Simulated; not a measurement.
Records of electronic-structure calculations.

### (InP)3(MgS)1 [001] superlattice, started as zinc blende: phonons and vibrational spectra

It takes space group Pmm2 (No. 25, orthorhombic). The conventional cell has a = 4.147 Å, b = 4.177 Å, c = 11.536 Å, α = 90.00°, β = 90.00°, γ = 90.00°. Nearest to In lie 2 P at 2.51 Å and 2 S at 2.55 Å. Nearest to In lie 4 P at 2.51 to 2.58 Å. Nearest to In lie 4 P at 2.52 to 2.58 Å. Nearest to Mg lie 2 P at 2.46 Å and 2 S at 2.55 Å. Nearest to P lie 4 In at 2.51 to 2.58 Å. P has 4 In at 2.51 to 2.58 Å nearest. Farther neighbours and most contacts between anions are not listed.

```xyz
8
Lattice="2.9325 2.9325 0.0000 -2.9536 2.9536 0.0000 0.0000 0.0000 11.5360" Properties=species:S:1:pos:R:3 pbc="T T T"
In    0.0000    0.0000   -0.0137
In   -0.0105    2.9430    2.9095
In    0.0000    0.0000    5.8488
Mg   -0.0105    2.9430    8.5742
P     1.4662    1.4662    1.3987
P    -1.4768    1.4768    4.3327
P     1.4662    1.4662    7.2749
S    -1.4768    1.4768   10.0512
```

```yaml
method: DFT PBEsol, scalar-relativistic, plane waves, PAW
program: unnamed code
settings_of_one_run: cutoff 420 eV, 8×8×4 k-mesh, fixed occupations
cost: 5 runs, 40 min in all on 8 threads of Intel Xeon Platinum 8488C (Sapphire Rapids), shared host (the runs of this entry)
notes: The structure was built from a prototype and need not be the compound’s stable phase. The starting cell was built on a prototype and not taken from a measurement, so the phase need not exist. These are harmonic frequencies at zero temperature: anharmonic shifts, linewidths and thermal expansion are left out.
space_group_after_relaxation_within_0p01_a: Pmm2
volume_per_atom: 25.0 Å³
gap_on_the_k_mesh: 0.421 eV
highest_optical_mode_at_the_zone_centre_no_lo_to_term: 403 cm⁻¹
lowest_optical_zone_centre_mode: 52.8 cm⁻¹
imaginary_modes_at_gamma_the_only_wavevector_solved: none
```

The structure is stable against zone-centre distortions, since no mode there is imaginary; other wavevectors were not solved, so zone-boundary instabilities are untested. Without the field, the optical modes at Γ span 53 to 403 cm⁻¹.

[Logs are printed without paths, hosts, clocks, repeated set-up lines and the standing remarks that a program may print on its own settings, such as how far it seeks lower states.]

[Hosts, paths, dates, database ids (printed as entryN), source tags and the programs' standing remarks are cut or masked in the printed files.]
